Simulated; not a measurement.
# The 1T-ZrS2 bilayer (AA) between two gates, part 3 of 3

Aim: charge, voltage and capacitance of the 1T-ZrS2 bilayer (AA) in a field-effect set-up.

Plane-wave DFT, PBE-D3(BJ), built-in PAW.

So far. Step 7 (Gated layer, added electrons -2×10¹³ per cm²): Against the uncharged case this takes -1.29 V.

## 8. Gated layer, added electrons 6×10¹³ per cm²

File input.yaml:

```yaml
crystal:
  lattice:
    - [3.6409120185, 0.0, 0.0]
    - [-1.8204560092, 3.1531223009, 0.0]
    - [0.0, 0.0, 47.9686916832]
  atoms:
    - { symbol: S, position: [0.6666666667, 0.3333333333, 0.4096421918] }
    - { symbol: Zr, position: [0.0, 0.0, 0.4401167053] }
    - { symbol: S, position: [0.3333333333, 0.6666666667, 0.4705340225] }
    - { symbol: S, position: [0.6666666667, 0.3333333333, 0.5294659775] }
    - { symbol: Zr, position: [0.0, 0.0, 0.5598832947] }
    - { symbol: S, position: [0.3333333333, 0.6666666667, 0.5903578082] }
  periodic: [true, true, false]
  symmetry: { detect: true }
total_charge: -0.068882
kpoints:
  mp_grid: { grid: [48, 48, 1] }
  band_path:
    path: [[0, 0, 0], [0.5, 0, 0], [0.33333333, 0.33333333, 0], [0, 0, 0]]
    npoints: 16
hamiltonian:
  xc: pbe
  dispersion: d3bj
scf:
  occupations: { method: fermi_dirac, width: 0.02585 }
  convergence: { dr2_threshold: 1.0e-10 }
output:
  forces: true
  eigenvalues: true
  dos: { projected: true, e_range: [-3, 3], de: 0.01 }
  write_potential: true
  write_density: true
  volumetric_format: npy
  elf: true
external_charges:
  - { charge: 0, barrier: 10, axis: 3, height: 31.819, sigma: 0.25 }
  - { charge: 0.034441, axis: 3, height: 33.319, sigma: 0.5 }
  - { charge: 0, barrier: 10, axis: 3, height: 16.15, sigma: 0.25 }
  - { charge: 0.034441, axis: 3, height: 14.65, sigma: 0.5 }
```

Run with:

```
dft run input.yaml --threads 8 --pin off --max-ram 12288MiB --backend cpu --events-out ev --progress --plain --runs-dir out
```

Numbers of over 12 decimals in the logs are rounded to 6 here.

The log of the run:

```text
[...]
Crystal: 6 atoms, lattice volume = 550.692 Å³
Basis set: ecut = 420 eV, 10625 PW (Γ), exchange–correlation on 50×50×648 points (8 copies of the dense FFT grid, shifted against one another)
Bands: 31, of which v1, the nominal top of the filled ones, is band 24 counted from 1 (23 counted from 0)
Symmetry: 6 space group operations
k-points: 217 of 2304 (time reversal used)
[...]
--- Band table (eV; the first three rows and the last of 217) ---
  k-point 0: bands = [... 20 lower, -4.2727, -4.2727, -4.1760, -4.1760, -2.5112, -2.5112, -2.4865, -2.4865, ... 3 higher]
  k-point 1: bands = [... 20 lower, -4.3048, -4.2883, -4.2099, -4.1902, -2.5038, -2.4939, -2.4776, -2.4681, ... 3 higher]
  k-point 2: bands = [... 20 lower, -4.3888, -4.3328, -4.3059, -4.2310, -2.4853, -2.4561, -2.4434, -2.4157, ... 3 higher]
  k-point 216: bands = [... 20 lower, -6.0035, -5.9779, -5.9779, -5.6383, -1.7614, -1.6975, -1.1306, -1.1306, ... 3 higher]
[key lines of the parts left out:]
SCF converged after 12 iterations
Free energy (F): -11987.323394 eV
Fermi energy:    -3.106160 eV
```

Wall time 98 s (8 threads of Arm Neoverse V1, shared host); peak memory 3 GiB; 13 min of CPU time.

Against the uncharged case this takes +2.77 V.

## 9. Gated layer, added electrons -6×10¹³ per cm²

Edit input.yaml of step 8 so:

```diff
@@ -14,3 +14,3 @@
   symmetry: { detect: true }
-total_charge: -0.068882
+total_charge: 0.068882
 kpoints:
@@ -36,4 +36,4 @@
   - { charge: 0, barrier: 10, axis: 3, height: 31.819, sigma: 0.25 }
-  - { charge: 0.034441, axis: 3, height: 33.319, sigma: 0.5 }
+  - { charge: -0.034441, axis: 3, height: 33.319, sigma: 0.5 }
   - { charge: 0, barrier: 10, axis: 3, height: 16.15, sigma: 0.25 }
-  - { charge: 0.034441, axis: 3, height: 14.65, sigma: 0.5 }
+  - { charge: -0.034441, axis: 3, height: 14.65, sigma: 0.5 }
```

The log of the run:

```text
[...]
Crystal: 6 atoms, lattice volume = 550.692 Å³
Basis set: ecut = 420 eV, 10625 PW (Γ), exchange–correlation on 50×50×648 points (8 copies of the dense FFT grid, shifted against one another)
Bands: 30, of which v1, the nominal top of the filled ones, is band 24 counted from 1 (23 counted from 0)
Symmetry: 6 space group operations
k-points: 217 of 2304 (time reversal used)
[...]
--- Band table (eV; the first three rows and the last of 217) ---
  k-point 0: bands = [... 20 lower, -8.6814, -8.6814, -8.5848, -8.5848, -6.9364, -6.9364, -6.9117, -6.9117, ... 2 higher]
  k-point 1: bands = [... 20 lower, -8.7119, -8.6972, -8.6188, -8.5992, -6.9287, -6.9189, -6.9024, -6.8931, ... 2 higher]
  k-point 2: bands = [... 20 lower, -8.7830, -8.7420, -8.7138, -8.6403, -6.9098, -6.8800, -6.8682, -6.8403, ... 2 higher]
  k-point 216: bands = [... 20 lower, -10.3839, -10.3590, -10.3590, -10.0400, -6.1843, -6.1200, -5.5400, -5.5400, ... 2 higher]
[key lines of the parts left out:]
SCF converged after 12 iterations
Free energy (F): -11986.511878 eV
Fermi energy:    -8.692633 eV
```

Wall time 95 s (8 threads); peak memory 3 GiB.

Against the uncharged case this takes -2.82 V.

## 10. The series together

This step: plane-wave DFT, PBE-D3(BJ), built-in PAW; charging by gates.

The potential behind each gate is read from every run and counted from the uncharged case.

Voltage on the gate against the layer's Fermi level, from the uncharged case, mean of the two gates. Gate voltage against added electrons:

| added electrons (10¹³ per cm²) | gate voltage (V) |
| --- | --- |
| -6.00 | -2.82 |
| -2.00 | -1.29 |
| -0.50 | -0.673 |
| 0.00 | 0 |
| 0.50 | 0.666 |
| 2.00 | 1.26 |
| 6.00 | 2.77 |

Charge step over voltage step between neighbouring densities. Total capacitance against added electrons:

| added electrons (10¹³ per cm²) | total capacitance (µF/cm²) |
| --- | --- |
| -4.00 | 4.19 |
| -1.25 | 3.91 |
| -0.25 | 1.19 |
| 0.25 | 1.20 |
| 1.25 | 4.05 |
| 4.00 | 4.25 |

By hand: 10¹³ electrons per cm² are 0.001 e/Å², which by Gauss's law end a field of 0.181 V/Å. At 6×10¹³ holes per cm², shared by two gates, the field towards a gate is 0.543 V/Å, which over the 5 Å from the outer atoms would drop 2.71 V; the run needs 2.82 V.

## 11. A changed input

This step: plane-wave DFT, PBE-D3(BJ), built-in PAW.

A run with a changed input: it repeats the earlier run at 0.5 × 10¹³ added electrons per cm² with scf.occupations.method from fermi_dirac to cold, scf.occupations.width from 0.02585 to 0.025 and basis.xc_grid to 3.

input.yaml, the sections that differ from step 9:

```yaml
total_charge: -0.00574
kpoints:
  mp_grid: { grid: [48, 48, 1] }
scf:
  occupations: { method: cold, width: 0.025 }
  convergence: { dr2_threshold: 1.0e-10 }
output:
  forces: true
  eigenvalues: true
  write_potential: true
  write_density: true
  volumetric_format: npy
external_charges:
  - { charge: 0, barrier: 10, axis: 3, height: 31.819, sigma: 0.25 }
  - { charge: 0.00287, axis: 3, height: 33.319, sigma: 0.5 }
  - { charge: 0, barrier: 10, axis: 3, height: 16.15, sigma: 0.25 }
  - { charge: 0.00287, axis: 3, height: 14.65, sigma: 0.5 }
basis:
  xc_grid: 3
# crystal, hamiltonian: as in step 9
```

The log of the run:

```text
[...]
Crystal: 6 atoms, lattice volume = 550.692 Å³
Basis set: ecut = 420 eV, 10625 PW (Γ), exchange–correlation on 75×75×972 points (27 copies of the dense FFT grid, shifted against one another)
Bands: 31, of which v1, the nominal top of the filled ones, is band 24 counted from 1 (23 counted from 0)
Symmetry: 6 space group operations
k-points: 217 of 2304 (time reversal used)
[...]
SCF iter   1: F=—  HF=-11988.670762 eV  |F-HF|=—  |Δ(HF+E_count)|=         —  Δρ=2.51e-2  dr2=5.51e0  ethr=3.10e-3  ⟨swp⟩=15.2  Hψ=56510  notcnv=0  defer=1
[...]
SCF iter  14: F=-11987.056188 eV  HF=-11987.056188 eV  |F-HF|=5.31e-10  |Δ(HF+E_count)|=  9.02e-10  S|Δr|=    0.00e0  Δρ=5.62e-8  dr2=3.72e-11  ethr=1.00e-12  ⟨swp⟩=24.8  Hψ=62590  notcnv=0
SCF 1 converged in 14 iterations: F = -11987.056188 eV  dr2 = 3.72e-11
[...]
SCF converged after 14 iterations
Stability not checked: this state was not tested for a lower state beside it, because cold or Methfessel-Paxton smearing, or corrected tetrahedra, fill the levels in a way that the test cannot read (fill_not_monotonic; see scf.lower_state_search)
Free energy (F): -11987.056188 eV
[...]
Internal energy: -11987.056097 eV  (E = F + TS)
E sigma→0 (E₀):  -11987.056157 eV
Entropy (-TS):   -0.000091 eV (-0.015 meV/atom)
Fermi energy:    -5.166913 eV
[...]
--- Forces (eV/Å), atoms and charges each counted from 1 ---
  atom   1  S      0.00000000     0.00000000    -0.00408234
  atom   2  Zr     0.00000000    -0.00000000     0.01260665
  atom   3  S      0.00000000     0.00000000    -0.00188638
  atom   4  S      0.00000000     0.00000000     0.00188584
  atom   5  Zr     0.00000000     0.00000000    -0.01260918
  atom   6  S      0.00000000    -0.00000000     0.00409098
  external charge   1     0.00000000     0.00000000     0.00394587
  external charge   2     0.00000000     0.00000000    -0.00006487
  external charge   3     0.00000000     0.00000000    -0.00394965
  external charge   4     0.00000000     0.00000000     0.00006487
  max |Σ_I F_I| component, the external charges' with the atoms': 1.79e-6 eV/Å
--- Band table (eV; the first three rows and the last of 217) ---
  k-point 0: bands = [... 20 lower, -6.2774, -6.2774, -6.1807, -6.1807, -4.5353, -4.5353, -4.5106, -4.5106, ... 3 higher]
  k-point 1: bands = [... 20 lower, -6.3090, -6.2932, -6.2148, -6.1951, -4.5276, -4.5178, -4.5014, -4.4920, ... 3 higher]
  k-point 2: bands = [... 20 lower, -6.3886, -6.3380, -6.3107, -6.2363, -4.5087, -4.4792, -4.4669, -4.4392, ... 3 higher]
  k-point 216: bands = [... 20 lower, -7.9974, -7.9795, -7.9795, -7.6417, -3.7845, -3.7209, -3.1450, -3.1450, ... 3 higher]
```

Elapsed: 92 s, on 8 threads; peak memory 3.2 GiB.

This step gave:

| Property | Result |
| --- | --- |
| potential beyond the upper barrier and gate, less the barrier, from the Fermi level | 5.167 eV |

| quantity | this run | earlier run | difference |
| --- | --- | --- | --- |
| potential beyond the upper barrier and gate, less the barrier, from the Fermi level (eV) | 5.167 | 5.208 | -0.041 |

It moves by -0.0414 eV.

## 12. A changed input

Another changed input: it repeats the earlier run at 0.5 × 10¹³ added electrons per cm² with kpoints.mp_grid.shift to [0.5, 0.5, 0.0] and basis.xc_grid to 2.

Edit input.yaml of step 11 so:

```diff
@@ -16,3 +16,3 @@
 kpoints:
-  mp_grid: { grid: [48, 48, 1] }
+  mp_grid: { grid: [48, 48, 1], shift: [0.5, 0.5, 0.0] }
 hamiltonian:
@@ -21,3 +21,3 @@
 scf:
-  occupations: { method: cold, width: 0.025 }
+  occupations: { method: fermi_dirac, width: 0.02585 }
   convergence: { dr2_threshold: 1.0e-10 }
@@ -35,2 +35,2 @@
 basis:
-  xc_grid: 3
+  xc_grid: 2
```

The log of the run:

```text
Warning: crystal.symmetry: narrowed to the stabiliser of the k-point mesh — unitary ops 6 → 2; excluded 4 operations that carry a point of the 48×48×1 mesh (shift [0.5, 0.5, 0]) off the mesh (the run samples exactly the mesh kpoints.mp_grid names, as under crystal.symmetry.detect: false, and its converged state has the mesh's symmetry, not the crystal's; ε∞, the Born charges and the force constants of a linear response (`dielectric:` by the response, `phonons.method: dfpt`) are averaged over those of the crystal's operations that the state keeps within a tolerance, where `mesh_tensors`, `unaveraged_element` or `gamma_mean_max_change_ev_ang2` stands beside them; [rest of the remark cut]
[...]
Crystal: 6 atoms, lattice volume = 550.692 Å³
Basis set: ecut = 420 eV, 10625 PW (Γ), exchange–correlation on 50×50×648 points (8 copies of the dense FFT grid, shifted against one another)
Bands: 31, of which v1, the nominal top of the filled ones, is band 24 counted from 1 (23 counted from 0)
Symmetry: 2 space group operations
k-points: 600 of 2304 (time reversal used)
[...]
SCF iter   1: F=—  HF=-11988.671023 eV  |F-HF|=—  |Δ(HF+E_count)|=         —  Δρ=2.51e-2  dr2=5.50e0  ethr=3.10e-3  ⟨swp⟩=15.3  Hψ=156433  notcnv=0  defer=2
[...]
SCF iter  15: F=-11987.056515 eV  HF=-11987.056515 eV  |F-HF|=1.66e-9  |Δ(HF+E_count)|=   7.97e-9  Δρ=1.12e-7  dr2=8.82e-11  ethr=1.00e-12  ⟨swp⟩=25.3  Hψ=178344  notcnv=0
SCF 1 converged in 15 iterations: F = -11987.056515 eV  dr2 = 8.82e-11
[...]
SCF converged after 15 iterations
Free energy (F): -11987.056515 eV
[...]
Internal energy: -11987.055965 eV  (E = F + TS)
E sigma→0 (E₀):  -11987.056240 eV
Entropy (-TS):   -0.000550 eV (-0.092 meV/atom)
Fermi energy:    -5.208294 eV
[...]
--- Forces (eV/Å), atoms and charges each counted from 1 ---
  atom   1  S     -0.00000001     0.00000001    -0.00403040
  atom   2  Zr     0.00000003    -0.00000002     0.01257243
  atom   3  S      0.00000001    -0.00000001    -0.00190056
  atom   4  S     -0.00000002     0.00000001     0.00190190
  atom   5  Zr    -0.00000003     0.00000001    -0.01257090
  atom   6  S      0.00000001    -0.00000000     0.00403082
  external charge   1     0.00000000     0.00000000     0.00394592
  external charge   2     0.00000000     0.00000000    -0.00006487
  external charge   3     0.00000000     0.00000000    -0.00394971
  external charge   4     0.00000000     0.00000000     0.00006487
  max |Σ_I F_I| component, the external charges' with the atoms': 5.01e-7 eV/Å
--- Band table (eV; the first three rows and the last of 600) ---
  k-point 0: bands = [... 20 lower, -6.3010, -6.2895, -6.2062, -6.1916, -4.5291, -4.5224, -4.5033, -4.4969, ... 3 higher]
  k-point 1: bands = [... 20 lower, -6.3702, -6.3299, -6.2853, -6.2271, -4.5111, -4.4855, -4.4779, -4.4537, ... 3 higher]
  k-point 2: bands = [... 20 lower, -6.4483, -6.4087, -6.3842, -6.2858, -4.4888, -4.4572, -4.4093, -4.3812, ... 3 higher]
  k-point 599: bands = [... 20 lower, -7.7117, -7.2411, -7.0927, -7.0608, -5.1690, -5.0681, -2.7469, -2.7400, ... 3 higher]
```

Elapsed: 4.3 min, on 8 threads; peak memory 6.6 GiB; 34 min of CPU time.

Numbers from this step:

- energy at zero smearing: -11987.0562 eV
- potential beyond the upper barrier and gate, less the barrier, from the Fermi level: 5.208 eV

| quantity | this run | earlier run | difference |
| --- | --- | --- | --- |
| potential beyond the upper barrier and gate, less the barrier, from the Fermi level (eV) | 5.208 | 5.208 | 0 |

Nothing in the table moves by 0.01 in its unit. The run took 15 SCF cycles against 18.

## 13. What came out

| Quantity | Value |
| --- | --- |
| gap with uncharged gates | 1.01 eV |
| gate voltage at 6×10¹³ holes per cm² | -2.82 V |
| gate voltage at 6×10¹³ electrons per cm² | +2.77 V |
| total capacitance near 4×10¹³ holes per cm² | 4.19 µF/cm² |

Putting 6×10¹³ holes per cm² on the layer takes -2.82 V on the gates; how far the Fermi level moves against the bands is taken for single layers without spin and with an even electron count alone. Between the first holes and the first electrons the voltage runs over 1.34 V: the drop across the plates for that charge, plus the way of the Fermi level through the region of the 1.01 eV gap. The zero of the voltage lies where the smearing puts the uncharged Fermi level. Plates 5 Å apart on both sides would give 3.54 µF/cm² in vacuum; the computed total runs from 1.2 to 4.25 µF/cm². A value over that of the plates means that the screening charge has its centre outside the outer atoms; a low density of states works the other way. Few carriers sample few k-points, so the slopes at the lowest densities depend on the mesh and on the temperature. The gates are charged sheets behind model barriers, not atoms. Spin-orbit coupling is left out.

[Logs are printed without paths, hosts, clocks, repeated set-up lines and the standing remarks that a program may print on its own settings, such as how far it seeks lower states.]

[Hosts, paths, dates, database ids (printed as entryN), source tags and the programs' standing remarks are cut or masked in the printed files.]

[Maps of the electrostatic potential energy from the program leave out the sawtooth potential of an applied field or a dipole correction, so their vacuum need not be flat; planar profiles and work functions include it.]
